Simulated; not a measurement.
# Photoemission of OH on a BN sheet in every 6 sites, part 4 of 5

Wanted: the XPS lines and the band structure of OH on a BN sheet in every 6 sites.

DFT, PBEsol, plane-wave PAW, default files, scalar-relativistic (the session's first sound run).

So far, gap on the path (eV): step 2 (the plain sheet) 4.62.

## (4) Bands, DOS and potential (continued)

How the area divides among the shells (%):

| shell | 21.2 eV | 100 eV | 1486.7 eV | 8047.8 eV | 9251.7 eV |
| --- | --- | --- | --- | --- | --- |
| H 1s | 2.0 | 0.6 | 0.1 | 0.0 | 0.0 |
| O 2s | 0.0 | 15.9 | 41.0 | 45.0 | 45.1 |
| O 2p | 37.0 | 52.5 | 8.3 | 1.7 | 1.5 |
| B 2s | 1.2 | 2.3 | 5.1 | 4.8 | 4.8 |
| B 2p | 9.3 | 1.7 | 0.3 | 0.1 | 0.0 |
| N 2s | 0.0 | 7.8 | 38.9 | 47.0 | 47.3 |
| N 2p | 50.5 | 19.3 | 6.4 | 1.4 | 1.3 |

Cross sections used, in Mb an electron:

| shell | 21.2 eV | 100 eV | 1486.7 eV | 8047.8 eV | 9251.7 eV |
| --- | --- | --- | --- | --- | --- |
| H 1s | 1.9 | 0.019 | 3.0e-6 | 9.6e-9 | 6.0e-9 |
| O 2s | - | 0.26 | 9.4e-4 | 7.3e-6 | 4.8e-6 |
| O 2p | 2.7 | 0.29 | 6.3e-5 | 9.4e-8 | 5.3e-8 |
| B 2s | 0.80 | 0.12 | 1.4e-4 | 7.9e-7 | 5.0e-7 |
| B 2p | 1.6 | 0.027 | 2.4e-6 | 2.6e-9 | 1.4e-9 |
| N 2s | - | 0.23 | 5.8e-4 | 4.1e-6 | 2.6e-6 |
| N 2p | 3.1 | 0.17 | 2.8e-5 | 3.6e-8 | 2.1e-8 |

States with weight above 0.08 nearest the zero at K of the zone, within the window kept, -9.1 to 5.0 eV (levels that the program groups as degenerate share a row):

| E (eV) | weight, total | spin |
| --- | --- | --- |
| -2.42 | 0.30 | down |
| -2.12 | 0.27 | down |
| -1.33 | 0.15 | up |
| -1.10 | 0.12 | down |
| -0.83 | 0.14 | up |
| -0.53 | 0.17 | down |
| -0.20 | 0.37 | up |
| -0.09 | 0.43 | up |
| 0.45 | 0.41 | down |
| 0.67 | 0.44 | down |

States with weight above 0.08 nearest the zero at Γ of the zone, within the window kept, -9.1 to 5.0 eV (levels that the program groups as degenerate share a row):

| E (eV) | weight, total | spin |
| --- | --- | --- |
| -2.42 | 0.40 | down |
| -2.12 | 0.46 | down |
| -1.33 | 0.70 | up |
| -1.10 | 0.76 | down |
| -0.83 | 0.72 | up |
| -0.53 | 0.67 | down |
| -0.20 | 0.26 | up |
| -0.09 | 0.15 | up |
| 0.45 | 0.18 | down |
| 0.67 | 0.11 | down |

States with weight above 0.08 nearest the zero at M of the zone, within the window kept, -9.1 to 5.0 eV (levels that the program groups as degenerate share a row):

| E (eV) | weight, total | spin |
| --- | --- | --- |
| -3.07 | 0.25 | up |
| -2.79 | 0.27 | down |
| -2.78 | 0.30 | up |
| -2.45 | 0.28 | down |
| -2.13 | 0.41 | up |
| -1.71 | 0.39 | down |
| -1.11 | 0.25 | up |
| -0.66 | 0.24 | down |
| -0.53 | 0.67 | up |
| 0.18 | 0.69 | down |

The largest force component on a free atom is 0.017 eV/Å, so the atoms are at rest for these settings too. At the Fermi level the DOS is 1.59 states/eV a cell, and on the broadened curves N 2p holds 74 % of the total there.

## (5) Core holes

This step: DFT, PBEsol, plane-wave PAW, own files, scalar-relativistic.

Core levels are what XPS measures. Each chosen atom gets a core hole in a self-consistent pass of its own.

input.yaml

```yaml
crystal:
  lattice:
    - [3.768, 2.1754558143, 0.0]
    - [-3.768, 2.1754558143, 0.0]
    - [0.0, 0.0, 16.6039613153]
  atoms:
    - { symbol: H, position: [0.516021808, 0.3209294944, 0.5608907024], spin: 0.3 }
    - { symbol: O_h, position: [0.3115039866, 0.3256389614, 0.5382799878], spin: 0.3 }
    - { symbol: B_h, position: [0.3170079534, 0.3244480823, 0.4490218999], spin: 0.3 }
    - { symbol: B_h, position: [0.6524533151, 0.9916945515, 0.4217716127], spin: 0.3 }
    - { symbol: N_h, position: [0.3178585998, -0.0128194078, 0.4231045539], spin: 0.3 }
    - { symbol: N_h, position: [0.979918972, 0.3244079427, 0.4235928228], spin: 0.3 }
    - { symbol: B, position: [-0.0147526984, 0.6572238667, 0.421784418], spin: 0.3 }
    - { symbol: "N", position: [0.6551117265, 0.6616548227, 0.4230004344], spin: 0.3 }
magnetization:
  spin_polarized: true
kpoints:
  mp_grid: { grid: [12, 12, 1] }
scf:
  occupations: { method: fermi_dirac, width: 0.03 }
  n_extra_bands: 8
hamiltonian:
  xc: pbesol
  pseudopotentials: { kind: paw, source: dft }
output:
  forces: true
  write_potential: true
  volumetric_format: []
  core_levels:
    shells: { B_h: "1s", N_h: "1s", O_h: "1s" }
    counted_from: fermi_level
efield:
  axis: 3
  dipole_correction: true
```

The run is started by

```bash
> dft run input.yaml --threads 4 --pin off --max-ram 6144MiB --backend cpu --events-out ev --progress --plain --runs-dir out
```

Numbers of over 12 decimals in the logs are rounded to 6 here.

Output:

```text
Warning: the band count 24 (scf.n_extra_bands) hosts the net moment |M| = 2.4000 μB (N_el = 31) but caps the reachable moment at 2·n_bands − N_el = 17.0000 μB, below the 25 bands that the automatic rule leaves for it — a moment growing past the seed, or the majority channel's smearing tail, pins there with fewer empty majority states than that count leaves; raise or omit scf.n_extra_bands unless the cap is intended
scf.n_extra_bands = 8 over 16 filled bands (N_el = 31.0): the run solves 24 bands
Engine: dft, aarch64-unknown-linux-gnu
Pseudopotentials: kind: paw
Pseudopotential: H, paw, valence charge 1, recommended cutoff 800 eV (normal), H.paw
Pseudopotential: O, paw, valence charge 6, recommended cutoff 930 eV (normal), O.paw
Pseudopotential: B, paw, valence charge 3, recommended cutoff 710 eV (normal), B.paw
Pseudopotential: N, paw, valence charge 5, recommended cutoff 870 eV (normal), N.paw
Functional definition: PBEsol
  exchange = pbesol_x
  correlation = pbesol_c
Crystal: 8 atoms, lattice volume = 272.209 Å³
Basis set: ecut = 930 eV, 17567 PW (Γ), exchange–correlation on 100×100×384 points (8 copies of the dense FFT grid, shifted against one another)
Bands: 24, of which v1, the nominal top of the filled ones, is band 16 counted from 1 (15 counted from 0)
Symmetry: 1 space group operations
k-points: 74 of 144 (time reversal used)
Non-local potential: H, projectors of the file, l = 0: 2, l = 1: 1, l = 2: 1
Non-local potential: O, projectors of the file, l = 0: 2, l = 1: 2, l = 2: 1
Non-local potential: B, projectors of the file, l = 0: 3, l = 1: 2
Non-local potential: N, projectors of the file, l = 0: 2, l = 1: 2, l = 2: 1, l = 3: 1
PAW form: soft (Blöchl's): semilocal exchange-correlation on the pseudo side does not see the compensation charge
PAW frozen core: O, regenerated for the run's functional, and the local potential with it (the file was generated under x = pbe(κ = 0.804, μ = 0.219515), c = pbe(β = 0.066725))
PAW frozen core: B, regenerated for the run's functional, and the local potential with it (the file was generated under x = pbe(κ = 0.804, μ = 0.219515), c = pbe(β = 0.066725))
PAW frozen core: N, regenerated for the run's functional, and the local potential with it (the file was generated under x = pbe(κ = 0.804, μ = 0.219515), c = pbe(β = 0.066725))
PAW one-centre angular grid: H, 110 points (default); XC on 64 Gauss nodes
PAW one-centre angular grid: O, 110 points (default); XC on 64 Gauss nodes
PAW one-centre angular grid: B, 110 points (default); XC on 64 Gauss nodes
PAW one-centre angular grid: N, 194 points (default); XC on 64 Gauss nodes
[...]
E_xc         = -408.316830
  E_vxc        = -506.633406  (∫ρ·V_xc dr)
  E_paw        = -696.859939  (= ΣΔE_a)
  E_vpaw       = -46.511086  (= ΣTr[D̂ρ^β])
  E_aug_tail   = -0.000030  (compensation charges beyond the density's cutoff)
  E_efield     = 0.000492  (sawtooth field / dipole correction)
  E_vefield    = -0.514987  (∫n·V_field dr)
  E_ewald      = 3876.723488
  E_core_change = 0.164127  (= ΣΔE_core)
  E_smearing   = -0.004362  (= −TS)
  E_closure    = 0.000000  (closes the sum)
  Σ components = -2175.625954   (vs F -2175.625954, Δ=0.00e0)
--- Forces (eV/Å), atoms counted from 1 ---
  atom   1  H      -0.02300104    -0.01057593    -0.00718932
  atom   2  O_h     0.02434759     0.01107110     0.01018122
  atom   3  B_h    -0.00344475    -0.00247779     0.00427102
  atom   4  B_h     0.00150723     0.00076127    -0.00749095
  atom   5  N_h    -0.00180302    -0.00143659     0.00357099
  atom   6  N_h     0.00246202     0.00048043     0.00080876
  atom   7  B       0.00148415     0.00383343    -0.00837370
  atom   8  N      -0.00155097    -0.00165516     0.00421770
  max |Σ_I F_I| component: 4.29e-6 eV/Å
--- Band table (eV; the first three rows and the last of 148) ---
  k-point 0 ↑: bands = [... 12 lower, -5.0146, -4.5116, -3.8761, -3.7696, 0.8080, 1.2933, 2.0705, 2.8348, ... 4 higher]
  k-point 1 ↑: bands = [... 12 lower, -5.0793, -4.6379, -3.9786, -3.8061, 0.8803, 1.3733, 2.1368, 2.9091, ... 4 higher]
  k-point 2 ↑: bands = [... 12 lower, -5.3268, -4.8855, -4.2478, -3.8973, 1.0801, 1.6051, 2.3337, 3.1306, ... 4 higher]
  k-point 73 ↓: bands = [... 12 lower, -6.0408, -5.1856, -4.7005, -3.4297, 2.0755, 3.4157, 3.9119, 4.3154, ... 4 higher]
--- Core levels from the Fermi level (as output.core_levels.counted_from types it; a hole's nearest image at 4.4 Å) ---
  atom         alike  shell      binding/eV   shift/eV difference/eV images/eV   SCF
  O_h 1            1     1s               –          –             –         –     –
  B_h 2            1     1s         185.906     +0.000       185.906         –    13
  B_h 3            1     1s         185.516     -0.389       185.516         –    13
  N_h 4            1     1s               –          –             –         –     –
  N_h 5            1     1s               –          –             –         –     –
  the dataset of O_h with a 1s hole: scattering error 0.000 eV (0.000 eV in the local channel); free atom: scalar-relativistic, large components
  the dataset of B_h with a 1s hole: scattering error 0.000 eV (0.001 eV in the local channel); free atom: scalar-relativistic, large components (the file's core density is near none of the free atoms compared)
  the dataset of N_h with a 1s hole: scattering error 0.001 eV; free atom: scalar-relativistic, large components
  B_h 2 1s: seeded_moment_not_kept, stability_check_not_made
  B_h 3 1s: seeded_moment_not_kept, stability_check_not_made
Error: core levels: 3 of 5 not solved. The first is O_h 1 1s: beside the hole the other atoms' moments, 0.45 μ_B in the run without it, are gone or turned over by 0.46, a larger change than a hole causes, so the two cells are in unlike states. Fix: type the starting moments and occupations of the run's own state, unless the hole started from it, as in most collinear magnets
[key lines of the parts left out:]
SCF converged after 19 iterations
Magnetization: 0.9987 μB (15.9993 up, 15.0007 down)
Free energy (F): -2175.625954 eV
Fermi energy:    -3.675832 eV
Dipole field:    D = -0.025587 V/Å  (p = -0.038492 e·Å, saw-weighted, corrected)
Work function:   Φ+ = 6.4185 eV   Φ− = 5.9936 eV
```

It took 16 min on 4 threads of Arm Neoverse V1, shared host; peak memory 3.3 GiB.

The run ended with an error after its SCF loop had closed; no result of it is taken.

The program's message: “Error: core levels: 3 of 5 not solved. The first is O_h 1 1s: beside the hole the other atoms' moments, 0.45 μ_B in the run without it, are gone or turned over by 0.46, a larger change than a hole cau …”

## (6) With RPBE

This step: DFT, RPBE, plane-wave PAW, default files, scalar-relativistic.

The run is repeated with RPBE on the same cell, to see how much the levels hang on the functional.

input.yaml

```yaml
crystal:
  lattice:
    - [3.768, 2.1754558143, 0.0]
    - [-3.768, 2.1754558143, 0.0]
    - [0.0, 0.0, 16.6039613153]
  atoms:
    - { symbol: H, position: [0.516021808, 0.3209294944, 0.5608907024], spin: 0.3 }
    - { symbol: O, position: [0.3115039866, 0.3256389614, 0.5382799878], spin: 0.3 }
    - { symbol: B, position: [0.3170079534, 0.3244480823, 0.4490218999], spin: 0.3 }
    - { symbol: B, position: [0.6524533151, 0.9916945515, 0.4217716127], spin: 0.3 }
    - { symbol: "N", position: [0.3178585998, -0.0128194078, 0.4231045539], spin: 0.3 }
    - { symbol: "N", position: [0.979918972, 0.3244079427, 0.4235928228], spin: 0.3 }
    - { symbol: B, position: [-0.0147526984, 0.6572238667, 0.421784418], spin: 0.3 }
    - { symbol: "N", position: [0.6551117265, 0.6616548227, 0.4230004344], spin: 0.3 }
magnetization:
  spin_polarized: true
kpoints:
  mp_grid: { grid: [12, 12, 1] }
scf:
  occupations: { method: fermi_dirac, width: 0.03 }
  n_extra_bands: 8
hamiltonian:
  xc: rpbe
  pseudopotentials: { kind: paw }
output:
  forces: true
  write_potential: true
  volumetric_format: []
  eigenstates:
    kpoints:
      - [0.0, 0.0, 0.0]
      - [-0.05, 0.0, 0.0]
      - [-0.1, 0.0, 0.0]
      - [-0.15, 0.0, 0.0]
      - [-0.2, 0.0, 0.0]
      - [-0.25, 0.0, 0.0]
      # [... 39 more points ...]
      - [0.0, -0.1, 0.0]
      - [0.0, -0.05, 0.0]
    e_range: [-10.0, 5.0]
    unfold: { supercell_matrix: [[2, 1, 0], [-1, 1, 0], [0, 0, 1]] }
efield:
  axis: 3
  dipole_correction: true
```

Output:

```text
[...]
Crystal: 8 atoms, lattice volume = 272.209 Å³
Basis set: ecut = 420 eV, 5389 PW (Γ), exchange–correlation on 60×60×240 points (8 copies of the dense FFT grid, shifted against one another)
Bands: 24, of which v1, the nominal top of the filled ones, is band 16 counted from 1 (15 counted from 0)
Symmetry: 1 space group operations
k-points: 74 of 144 (time reversal used)
[...]
Starting moments: Σ|m| = 2.4 μB on 8 of 8 sites
[...]
SCF iter   1: F=—  HF=-2223.015600 eV  |F-HF|=—  |Δ(HF+E_count)|=         —  Δρ=4.10e-2 (↑3.60e-2 ↓4.10e-2)  dr2=1.49e1  dr2_m=2.54e-1  M=0.971 μB ∫|m|=0.976 μB  β_m=0.30  ethr=3.10e-3  p=-0.000 e·Å  D=-3.78e-8 V/Å  ΔV_dip=0.00 eV  dr2_dipole=2.10e-4  V_vac-E_F(+/−)=10.92/10.92 eV  ⟨swp⟩=8.8  Hψ=22797  notcnv=0
[...]
SCF iter  19: F=-2218.182654 eV  HF=-2218.182654 eV  |F-HF|=5.30e-9  |Δ(HF+E_count)|=   5.42e-8  Δρ=2.80e-7 (↑2.80e-7 ↓2.52e-7)  dr2=3.04e-10  dr2_m=1.17e-10  M=1.000 μB ∫|m|=1.147 μB  ethr=2.62e-11  p=-0.051 e·Å  D=-3.39e-2 V/Å  ΔV_dip=0.56 eV  dr2_dipole=5.02e-12  V_vac-E_F(+/−)=6.30/5.74 eV  ⟨swp⟩=9.9  Hψ=23418  notcnv=0
SCF 1 converged in 19 iterations: F = -2218.182654 eV  dr2 = 3.04e-10
[...]
SCF converged after 19 iterations
[...]
Magnetization: 0.9999 μB (16.0000 up, 15.0000 down)
Absolute magnetization: 1.1469 μB (∫|ρ↑−ρ↓|, with the PAW one-centre terms)
[...]
Per-site moments (μB) at R_I (Å): [(0.000130572, 0.402354), (0.074198, 0.402354), (-0.00849656, 0.611441), (-0.011736, 0.592616), (0.166045, 0.594655), (0.129457, 0.592616), (-0.011746, 0.592728), (0.167866, 0.594799)]
Free energy (F): -2218.182654 eV
[...]
Internal energy: -2218.178292 eV  (E = F + TS)
E sigma→0 (E₀):  -2218.180473 eV
Entropy (-TS):   -0.004362 eV (-0.545 meV/atom)
Fermi energy:    -3.480508 eV
Dipole field:    D = -0.033848 V/Å  (p = -0.050918 e·Å, saw-weighted, corrected)
Work function:   Φ+ = 6.2971 eV   Φ− = 5.7351 eV
[...]
--- Forces (eV/Å), atoms counted from 1 ---
  atom   1  H     -0.13214977    -0.07058247    -0.00524911
  atom   2  O      0.10682836     0.05675227     0.66472620
  atom   3  B      0.01105929     0.00428636    -0.08382047
  atom   4  B     -0.00060127     0.00343371    -0.06549811
  atom   5  N      0.02368987    -0.01369208    -0.15278728
  atom   6  N     -0.01263490    -0.00805986    -0.13764627
  atom   7  B      0.00322853     0.00151443    -0.06622033
  atom   8  N      0.00058303     0.02634974    -0.15355478
  max |Σ_I F_I| component: 5.01e-5 eV/Å
--- Band table (eV; the first three rows and the last of 148) ---
  k-point 0 ↑: bands = [... 12 lower, -4.8852, -4.3689, -3.7736, -3.6698, 1.0904, 1.2549, 1.8902, 2.8436, ... 4 higher]
  k-point 1 ↑: bands = [... 12 lower, -4.9483, -4.4957, -3.8724, -3.7048, 1.1611, 1.3336, 1.9572, 2.9180, ... 4 higher]
  k-point 2 ↑: bands = [... 12 lower, -5.1916, -4.7425, -4.1329, -3.7928, 1.3575, 1.5632, 2.1563, 3.1396, ... 4 higher]
  k-point 73 ↓: bands = [... 12 lower, -5.8643, -4.9991, -4.5091, -3.2425, 2.3375, 3.4537, 3.8522, 4.1884, ... 4 higher]
```

Run time: 79 s. Hardware: 4 threads; peak memory 1.1 GiB.

This step gave:

```
free energy               : -2218.1827 eV
energy at zero smearing   : -2218.1805 eV
smearing term TS          : 0.004362 eV
Fermi energy              : -3.481 eV
magnetization             : 0.9999 μB
absolute magnetization    : 1.147 μB
site moments              : 1.31e-4, 0.07420, -0.008497, -0.01174, 0.1660, 0.1295, -0.01175, 0.1679 μB
work function, upper face : 6.297 eV
work function, lower face : 5.735 eV
```

A(k,E), total, spin up over k along the path and E. Zero: Fermi level.

Ten even steps from '_' (0.00 eV⁻¹) to '@' (1.41 eV⁻¹), each cell a mean:
```
==--..________________::++--__________________________..--==
____________________________________________________________
____________________________________________________________
____________________________________________________________
____________________________________________________________
____________________________________________________________
____________________________________________________________
##**--::..............--==--::________________....::====**##
..::++++::..____..::++######**==::--====++**######++++==::::
......::++==----++++####**##++==++::____..........--::::::..
......::--==--++++++==::....==**--++****++======--..........
++====::..--##==--%%##******%%@@++::==============--....--==
______::--....++@@==__________..%%%%--______....::..::::____
______....--**##**--..________::++++++%%##++==--::==::______
........--%%****--==++********++--++--..::------**--::......
__::----**..**::__......__..::..__::**..____....__====--::__
::..--==::**::..______..::..__________==--::____..__----..::
__--++==--::--....::..______..::------==::::::::::::::==++__
@@**::--**::__....__..........________--::____________..++@@
%%%%##==______________......______..____++==__________..**%%
__________________________________________==##==++##%%##::__
____________________________________________..----..________
```
Columns: k along the path (Å⁻¹) from 0 to 3.95; rows upwards: E (eV) from -9.7 to 4.7.

Peaks of A(k,E) at the labelled points: for each region the eleven nearest the zero at most, each over 6 % of that point's highest, less those above the energy where the solved bands run out; weight and spread sum the levels within three half widths or 0.3 eV, so near peaks share levels. Peaks of the spectral function:

| point | weight on | E (eV) | A (1/eV) | weight near the peak | rms spread of levels (eV) |
| --- | --- | --- | --- | --- | --- |
| K | total | -4.3 | 0.682 | 0.157 | 0 |
| K | total | -2.7 | 1.613 | 0.916 | 0.107 |
| K | total | -2.52 | 2.059 | 0.916 | 0.107 |
| K | total | -2.16 | 1.198 | 0.557 | 0.152 |
| K | total | -1.4 | 0.74 | 0.269 | 0.111 |
| K | total | -1.18 | 0.63 | 0.41 | 0.219 |
| K | total | -0.88 | 0.727 | 0.317 | 0.149 |
| K | total | -0.58 | 0.943 | 0.544 | 0.138 |
| K | total | -0.2 | 2.383 | 0.796 | 0.052 |
| K | total | 0.44 | 1.911 | 0.862 | 0.113 |
| K | total | 0.66 | 1.994 | 0.862 | 0.113 |
| Γ | total | -4.3 | 2.858 | 0.686 | 0 |
| Γ | total | -2.7 | 2.05 | 1.168 | 0.108 |
| Γ | total | -2.52 | 2.673 | 1.168 | 0.108 |
| Γ | total | -2.16 | 2.167 | 0.886 | 0.152 |
| Γ | total | -1.4 | 3.256 | 1.463 | 0.112 |
| Γ | total | -1.18 | 3.672 | 2.179 | 0.208 |
| Γ | total | -0.88 | 3.32 | 1.366 | 0.15 |
| Γ | total | -0.58 | 2.94 | 0.913 | 0.134 |
| Γ | total | -0.28 | 1.547 | 0.409 | 0.05 |
| Γ | total | 0.44 | 0.787 | 0.276 | 0.11 |
| Γ | total | 0.66 | 0.555 | 0.276 | 0.11 |
| M | total | -4.24 | 1.545 | 0.614 | 0.072 |
| M | total | -3.86 | 0.822 | 0.267 | 0.083 |
| M | total | -3.7 | 0.724 | 0.267 | 0.083 |
| M | total | -3.12 | 1.193 | 0.814 | 0.134 |
| M | total | -2.84 | 2.44 | 0.814 | 0.134 |
| M | total | -2.48 | 1.32 | 0.267 | 0 |
| M | total | -2.16 | 1.811 | 0.411 | 0 |
| M | total | -1.72 | 1.649 | 0.387 | 0 |
| M | total | -1.14 | 1.16 | 0.255 | 0 |
| M | total | -0.64 | 3.27 | 0.908 | 0.031 |
| M | total | 0.18 | 2.802 | 0.692 | 0 |

From the Fermi level. The planar mean, electrostatic potential by z:

| z (Å) | planar mean, electrostatic potential (eV) |
| --- | --- |
| 0 | 5.97 |
| 1 | 5.74 |
| 2 | 5.74 |
| 3 | 5.73 |
| 4 | 5.73 |
| 5 | 5.66 |
| 6 | 3.89 |
| 7 | -20.7 |
| 8 | 1.33 |
| 9 | 1.30 |
| 10 | 5.96 |
| 11 | 6.29 |
| 12 | 6.30 |
| 13 | 6.30 |
| 14 | 6.30 |
| 15 | 6.30 |
| 16 | 6.17 |

Levels are drawn here with a half width of 0.08 eV, so heights of A(k,E) don't compare between steps with other widths.

The two runs compared:

| quantity | this run | base run | difference |
| --- | --- | --- | --- |
| work function, upper face (eV) | 6.2971 | 6.4204 | -0.123 |
| work function, lower face (eV) | 5.735 | 5.9948 | -0.260 |

The two runs differ clearly in the work function, lower face: 5.74 eV against 5.99 eV.

The cell carries a net spin moment of 1.00 μB and an absolute one of 1.15 μB.

(Continued in part 5 of 5.)

[Logs are printed without paths, hosts, clocks, repeated set-up lines and the standing remarks that a program may print on its own settings, such as how far it seeks lower states.]

[Hosts, paths, dates, database ids (printed as entryN), source tags and the programs' standing remarks are cut or masked in the printed files.]

[Maps of the electrostatic potential energy from the program leave out the sawtooth potential of an applied field or a dipole correction, so their vacuum need not be flat; work functions include it.]
